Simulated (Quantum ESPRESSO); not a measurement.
# C (Diamond): zone-centre phonons, part 2 of 4

Aim: the zone-centre modes of C (Diamond).

Quantum ESPRESSO 7.5; DFT LDA, scalar-relativistic, plane waves, PseudoDojo norm-conserving pseudopotentials.

So far. Step 2 (A first look): A gap of 4.1 eV opens on this mesh, so the crystal is taken as an insulator; the start stands at -11 GPa. Step 4 (Ground state): The cell stands at -0.018 GPa, close enough for phonons.

## (5) Linear response at Γ

At q = 0 one unit cell holds all displacements; symmetry groups them into irreducible representations that are solved one by one. The response to a field gives ε∞ and the Born charges, which polar modes need.

Contents of ph.in:

```
phonons
&inputph
   prefix = 'x'
   outdir = './tmp'
   fildyn = 'g.dyn'
   tr2_ph = 1.0d-18
   epsil = .true.
/
0.000000000000 0.000000000000 0.000000000000
```

The run is started by

```bash
$ OMP_NUM_THREADS=1 mpirun -n 4 ph.x -nk 4 -in ph.in > ph.out
```

The program printed:

```text
[banners, grids, parts of the stress and lines that vanish by symmetry left out]
[banner, memory and clock lines left out]
Program PHONON v.7.5

     ./tmp/x.save/

     IMPORTANT: XC functional enforced from input :
     Exchange-correlation= PW
                           (   1   4   0   0   0   0   0)
     Any further DFT definition will be discarded
     Please, verify this is what you really want

     G-vector sticks info

     Reading collected, re-writing distributed wavefunctions in ./tmp/

     Number and degeneracy of irreps per q-point
       N         xq(1)         xq(2)         xq(3)   N irreps
       1   0.000000000   0.000000000   0.000000000       2
        3   3

     Calculation of q =    0.0000000   0.0000000   0.0000000

     phonons

     bravais-lattice index     =            0
     lattice parameter (alat)  =       4.7269  a.u.
     unit-cell volume          =      74.6828 (a.u.)^3
     number of atoms/cell      =            2
     number of atomic types    =            1
     kinetic-energy cut-off    =      90.0000  Ry
     charge density cut-off    =     360.0000  Ry
     convergence threshold     =      1.0E-18
     beta                      =       0.7000
     number of iterations used =            4
     Exchange-correlation= PW
                           (   1   4   0   0   0   0   0)

     celldm(1)=    4.72692  celldm(2)=    0.00000  celldm(3)=    0.00000
     celldm(4)=    0.00000  celldm(5)=    0.00000  celldm(6)=    0.00000

     crystal axes: (cart. coord. in units of alat)
               a(1) = ( -0.7071  0.0000  0.7071 )
               a(2) = (  0.0000  0.7071  0.7071 )
               a(3) = ( -0.7071  0.7071  0.0000 )

     reciprocal axes: (cart. coord. in units 2 pi/alat)
               b(1) = ( -0.7071 -0.7071  0.7071 )
               b(2) = (  0.7071  0.7071  0.7071 )
               b(3) = ( -0.7071  0.7071 -0.7071 )

     Atoms inside the unit cell:

     Cartesian axes

     site n.  atom      mass           positions (alat units)
        1  C      12.0110   tau(    1) = (   -0.70711    0.70711    0.70711  )
        2  C      12.0110   tau(    2) = (   -0.35355    0.35355    0.35355  )

     Computing dynamical matrix for
                    q = (   0.0000000   0.0000000   0.0000000 )

     49 Sym.Ops. (with q -> -q+G )

     G cutoff =  203.7510  (   8609 G-vectors)     FFT grid: ( 32, 32, 32)
     number of k points=    72
                       cart. coord. in units 2pi/alat
        k(    1) = (   0.0000000   0.0000000   0.0000000), wk =   0.0011574
        k(    2) = (  -0.0589256   0.0589256  -0.0589256), wk =   0.0092593
        k(    3) = (  -0.1178511   0.1178511  -0.1178511), wk =   0.0092593
        [... further k-points left out ...]

     PseudoPot. # 1 for C  read from file:
     ./pseudo/C.upf
     Pseudo is Norm-conserving + core correction, Zval =  4.0
     Using radial grid of 1234 points,  4 beta functions with:
                l(1) =   0
                l(2) =   0
                l(3) =   1
                l(4) =   1

     Mode symmetry, O_h (m-3m)  point group:

     Electric field:
     Dielectric constant
     Born effective charges as d Force / d E

     Atomic displacements:
     There are    2 irreducible representations

     Representation     1      3 modes -  To be done

     Representation     2      3 modes -  To be done

     Alpha used in Ewald sum =   2.8000

     Electric Fields Calculation

      iter #   1   av.it.:   6.3
      thresh= 1.000E-02 alpha_mix =  0.700 |ddv_scf|^2 =  2.584E-08

      iter #   2   av.it.:  10.5
      thresh= 1.607E-05 alpha_mix =  0.700 |ddv_scf|^2 =  3.387E-10

      iter #   3   av.it.:  10.8
      thresh= 1.840E-06 alpha_mix =  0.700 |ddv_scf|^2 =  1.218E-11

      iter #   4   av.it.:  10.9
      thresh= 3.490E-07 alpha_mix =  0.700 |ddv_scf|^2 =  2.639E-14

      iter #   5   av.it.:  10.0
      thresh= 1.624E-08 alpha_mix =  0.700 |ddv_scf|^2 =  1.684E-18

      iter #   6   av.it.:  10.1
      thresh= 1.298E-10 alpha_mix =  0.700 |ddv_scf|^2 =  5.120E-20

     End of electric fields calculation

          Dielectric constant in cartesian axis

          (       5.706386855      -0.000000000      -0.000000000 )
          (      -0.000000000       5.706386855       0.000000000 )
          (      -0.000000000       0.000000000       5.706386855 )

          Effective charges (d Force / dE) in cartesian axis without acoustic sum rule applied (asr)

           atom    1  C     Mean Z*:       -0.00019
      Ex  (       -0.00019       -0.00000        0.00000 )
      Ey  (       -0.00000       -0.00019       -0.00000 )
      Ez  (       -0.00000       -0.00000       -0.00019 )
           atom    2  C     Mean Z*:       -0.00019
      Ex  (       -0.00019        0.00000        0.00000 )
      Ey  (        0.00000       -0.00019        0.00000 )
      Ez  (        0.00000        0.00000       -0.00019 )

          Effective charges Sum: Mean:       -0.00038
             -0.00038       -0.00000        0.00000
             -0.00000       -0.00038        0.00000
              0.00000        0.00000       -0.00038

          Effective charges (d Force / dE) in cartesian axis with asr applied:
           atom    1  C     Mean Z*:       -0.00000
      E*x (       -0.00000       -0.00000       -0.00000 )
      E*y (       -0.00000       -0.00000       -0.00000 )
      E*z (       -0.00000       -0.00000        0.00000 )
           atom    2  C     Mean Z*:        0.00000
      E*x (        0.00000        0.00000        0.00000 )
      E*y (        0.00000        0.00000        0.00000 )
      E*z (        0.00000        0.00000       -0.00000 )

     Representation #   1 modes #   1   2   3

     Self-consistent Calculation

      iter #   1   av.it.:   6.9
      thresh= 1.000E-02 alpha_mix =  0.700 |ddv_scf|^2 =  1.978E-07

      iter #   2   av.it.:  10.7
      thresh= 4.447E-05 alpha_mix =  0.700 |ddv_scf|^2 =  1.527E-09

      iter #   3   av.it.:  10.6
      thresh= 3.908E-06 alpha_mix =  0.700 |ddv_scf|^2 =  5.222E-11

      iter #   4   av.it.:  11.1
      thresh= 7.226E-07 alpha_mix =  0.700 |ddv_scf|^2 =  1.049E-13

      iter #   5   av.it.:  10.9
      thresh= 3.239E-08 alpha_mix =  0.700 |ddv_scf|^2 =  1.152E-16

      iter #   6   av.it.:  10.7
      thresh= 1.074E-09 alpha_mix =  0.700 |ddv_scf|^2 =  4.475E-18

      iter #   7   av.it.:  10.7
      thresh= 2.115E-10 alpha_mix =  0.700 |ddv_scf|^2 =  6.969E-21

     End of self-consistent calculation

     Convergence has been achieved

     Representation #   2 modes #   4   5   6

     Self-consistent Calculation

      iter #   1   av.it.:   7.2
      thresh= 1.000E-02 alpha_mix =  0.700 |ddv_scf|^2 =  1.276E-07

      iter #   2   av.it.:  11.0
      thresh= 3.572E-05 alpha_mix =  0.700 |ddv_scf|^2 =  1.115E-09

      iter #   3   av.it.:  11.2
      thresh= 3.338E-06 alpha_mix =  0.700 |ddv_scf|^2 =  6.014E-11

      iter #   4   av.it.:  11.3
      thresh= 7.755E-07 alpha_mix =  0.700 |ddv_scf|^2 =  1.248E-13

      iter #   5   av.it.:  11.1
      thresh= 3.532E-08 alpha_mix =  0.700 |ddv_scf|^2 =  2.799E-17

      iter #   6   av.it.:  10.2
      thresh= 5.290E-10 alpha_mix =  0.700 |ddv_scf|^2 =  1.994E-18

      iter #   7   av.it.:  10.9
      thresh= 1.412E-10 alpha_mix =  0.700 |ddv_scf|^2 =  2.449E-22

     End of self-consistent calculation

     Convergence has been achieved

     Number of q in the star =    1
     List of q in the star:
          1   0.000000000   0.000000000   0.000000000

          Dielectric constant in cartesian axis

          (       5.706386855      -0.000000000      -0.000000000 )
          (      -0.000000000       5.706386855       0.000000000 )
          (      -0.000000000       0.000000000       5.706386855 )

          Effective charges (d Force / dE) in cartesian axis without acoustic sum rule applied (asr)

           atom    1  C     Mean Z*:       -0.00019
      Ex  (       -0.00019       -0.00000        0.00000 )
      Ey  (       -0.00000       -0.00019       -0.00000 )
      Ez  (       -0.00000       -0.00000       -0.00019 )
           atom    2  C     Mean Z*:       -0.00019
      Ex  (       -0.00019        0.00000        0.00000 )
      Ey  (        0.00000       -0.00019        0.00000 )
      Ez  (        0.00000        0.00000       -0.00019 )

          Effective charges Sum: Mean:       -0.00038
             -0.00038       -0.00000        0.00000
             -0.00000       -0.00038        0.00000
              0.00000        0.00000       -0.00038

          Effective charges (d Force / dE) in cartesian axis with asr applied:
           atom    1  C     Mean Z*:       -0.00000
      E*x (       -0.00000       -0.00000       -0.00000 )
      E*y (       -0.00000       -0.00000       -0.00000 )
      E*z (       -0.00000       -0.00000        0.00000 )
           atom    2  C     Mean Z*:        0.00000
      E*x (        0.00000        0.00000        0.00000 )
      E*y (        0.00000        0.00000        0.00000 )
      E*z (        0.00000        0.00000       -0.00000 )

     Diagonalizing the dynamical matrix

     q = (    0.000000000   0.000000000   0.000000000 )

 **************************************************************************
     freq (    1) =      -0.042679 [THz] =      -1.423623 [cm-1]
     freq (    2) =      -0.042679 [THz] =      -1.423623 [cm-1]
     freq (    3) =      -0.042679 [THz] =      -1.423623 [cm-1]
     freq (    4) =      39.626115 [THz] =    1321.784926 [cm-1]
     freq (    5) =      39.626115 [THz] =    1321.784926 [cm-1]
     freq (    6) =      39.626115 [THz] =    1321.784926 [cm-1]
 **************************************************************************

     Mode symmetry, O_h (m-3m)  point group:

     freq (   1-   3) =         -1.4  [cm-1]   --> T_1u G_15  G_4- I
     freq (   4-   6) =       1321.8  [cm-1]   --> T_2g G_25' G_5+ R
```

Elapsed: 20 s, on 4 MPI ranks of Arm Neoverse V2, shared host.

This step gave:

```
miss of the charge sum rule                                       : 3.80e-4 e
largest acoustic frequency at the zone centre before the sum rule : -1.42 cm⁻¹
highest optical zone-centre mode (no LO-TO term)                  : 1322 cm⁻¹
lowest optical zone-centre mode                                   : 1322 cm⁻¹
mean high-frequency dielectric constant                           : 5.706
```

Born charge (rows field, columns displacement), before the sum rule (e), principal values of the symmetric part by kind of site:

```tsv
atom	atoms with these values	low	middle	high	mean
C1	2	-0.0002	-0.0002	-0.0002	-0.0002
```

In full for C1:

```
-0.0002  0.0000  0.0000
 0.0000 -0.0002  0.0000
 0.0000  0.0000 -0.0002
```

High-frequency dielectric tensor:

```
5.71 0.00 0.00
0.00 5.71 0.00
0.00 0.00 5.71
```

The acoustic modes at Γ come out as far as 1.4 cm⁻¹ from zero, where they should vanish, a small numerical error; the Born charges miss their sum rule by 3.8e-4 e, which is good.

## (6) Modes with the sum rule

A rigid shift of the crystal must cost nothing, but grids and finite bases break this; the acoustic sum rule is imposed before the matrix is diagonalised again.

Contents of dynmat.in:

```
&input
   fildyn = 'g.dyn'
   asr = 'simple'
   fileig = 'dynmat.eig'
   lperm = .true.
/
```

The run is started by

```bash
$ dynmat.x -in dynmat.in > dynmat.out
```

The program printed:

```text
[banner, memory and clock lines left out]
Program DYNMAT v.7.5

     Reading Dynamical Matrix from file g.dyn
     ...Force constants read
     ...epsilon and Z* read
     A direction for q was not specified:TO-LO splitting will be absent

     Polarizability (A^3 units)
     multiply by 0.389287 for Clausius-Mossotti correction
         4.144782   -0.000000   -0.000000
        -0.000000    4.144782    0.000000
        -0.000000    0.000000    4.144782

     IR activities are in (D/A)^2/amu units

# mode   [cm-1]    [THz]      IR
    1      0.00    0.0000    0.0000
    2      0.00    0.0000    0.0000
    3      0.00    0.0000    0.0000
    4   1321.79   39.6261    0.0000
    5   1321.79   39.6261    0.0000
    6   1321.79   39.6261    0.0000

Electronic dielectric permittivity tensor (relative, adimensional)
         5.706387   -0.000000   -0.000000
        -0.000000    5.706387    0.000000
        -0.000000    0.000000    5.706387

 ... with zone-center polar mode contributions
         5.706387    0.000000    0.000000
         0.000000    5.706387    0.000000
         0.000000    0.000000    5.706387
```

It took 0.51 s on 1 thread.

Unit eigenvectors of the mass-weighted matrix after the sum rule; no LO-TO term. Modes at Γ:

```tsv
mode	frequency (cm⁻¹)	symmetry
1	0.0	acoustic
2	0.0	acoustic
3	0.0	acoustic
4	1321.8	T2g
5	1321.8	T2g
6	1321.8	T2g
```

Displacements in mode 4 (1321.8 cm⁻¹), the largest set to 1:
```
C1   0.00  1.00  0.00
C2   0.00 -1.00  0.00
```

The rule moves no optical mode by more than 0.1 cm⁻¹.

## (7) Self-consistent run for the response, volume × 0.94

Bonds stiffen under compression, so frequencies follow the volume; the atoms are not relaxed anew.

Contents of scf.in:

```
&control
   calculation = 'scf'
   prefix = 'x'
   outdir = './tmp'
   pseudo_dir = './pseudo'
   tprnfor = .true.
   tstress = .true.
/
&system
   ibrav = 0
   nat = 2
   ntyp = 1
   ecutwfc = 90.0
   occupations = 'fixed'
   nbnd = 6
/
&electrons
   conv_thr = 1.0d-12
   mixing_beta = 0.7
   electron_maxstep = 100
/
ATOMIC_SPECIES
 C      12.0110  C.upf
CELL_PARAMETERS angstrom
    -1.732635796    0.000000000    1.732635796
     0.000000000    1.732635796    1.732635796
    -1.732635796    1.732635796    0.000000000
ATOMIC_POSITIONS crystal
 C      0.500000000   0.500000000   0.500000000
 C      0.250000000   0.250000000   0.250000000
K_POINTS automatic
 12 12 12 0 0 0
```

The run is started by

```bash
$ OMP_NUM_THREADS=1 mpirun -n 4 pw.x -nk 4 -in scf.in > scf.out
```

The program printed:

```text
[banners, grids, parts of the stress and lines that vanish by symmetry left out]
[banner, memory and clock lines left out]
Program PWSCF v.7.5

[...]
kinetic-energy cutoff     =      90.0000  Ry
     charge density cutoff     =     360.0000  Ry
     scf convergence threshold =      1.0E-12
[...]
Exchange-correlation= SLA  PW   NOGX NOGC
                           (   1   4   0   0   0   0   0)
[...]
48 Sym. Ops., with inversion, found (24 have fractional translation)
[...]
number of k points=    72
[...]
End of self-consistent calculation
[...]
highest occupied, lowest unoccupied level (ev):    14.7456   19.1347
!    total energy              =     -24.12464952 Ry
[...]
convergence has been achieved in  10 iterations
[...]
atom    1 type  1   force =    -0.00000000    0.00000000   -0.00000000
     atom    2 type  1   force =     0.00000000   -0.00000000   -0.00000000
     Total force =     0.000000     Total SCF correction =     0.000000
[...]
total   stress  (Ry/bohr**3)                   (kbar)     P=      321.78
[...]
XML data file, charge density, pseudopotentials, collected wavefunctions
```

It took 2.2 s on 4 MPI ranks.

This step gave:

- volume per atom: 5.201 Å³
- pressure: 32.18 GPa
- gap on the k-mesh: 4.389 eV

(Part 2 of 4 ends here.)

[Host names and launcher messages were left out of these logs when they were recorded.]

[Logs are printed without paths, hosts, clocks, repeated set-up lines and the standing remarks that a program may print on its own settings, such as how far it seeks lower states.]

[Hosts, paths, dates, database ids (printed as entryN), source tags and the programs' standing remarks are cut or masked in the printed files.]
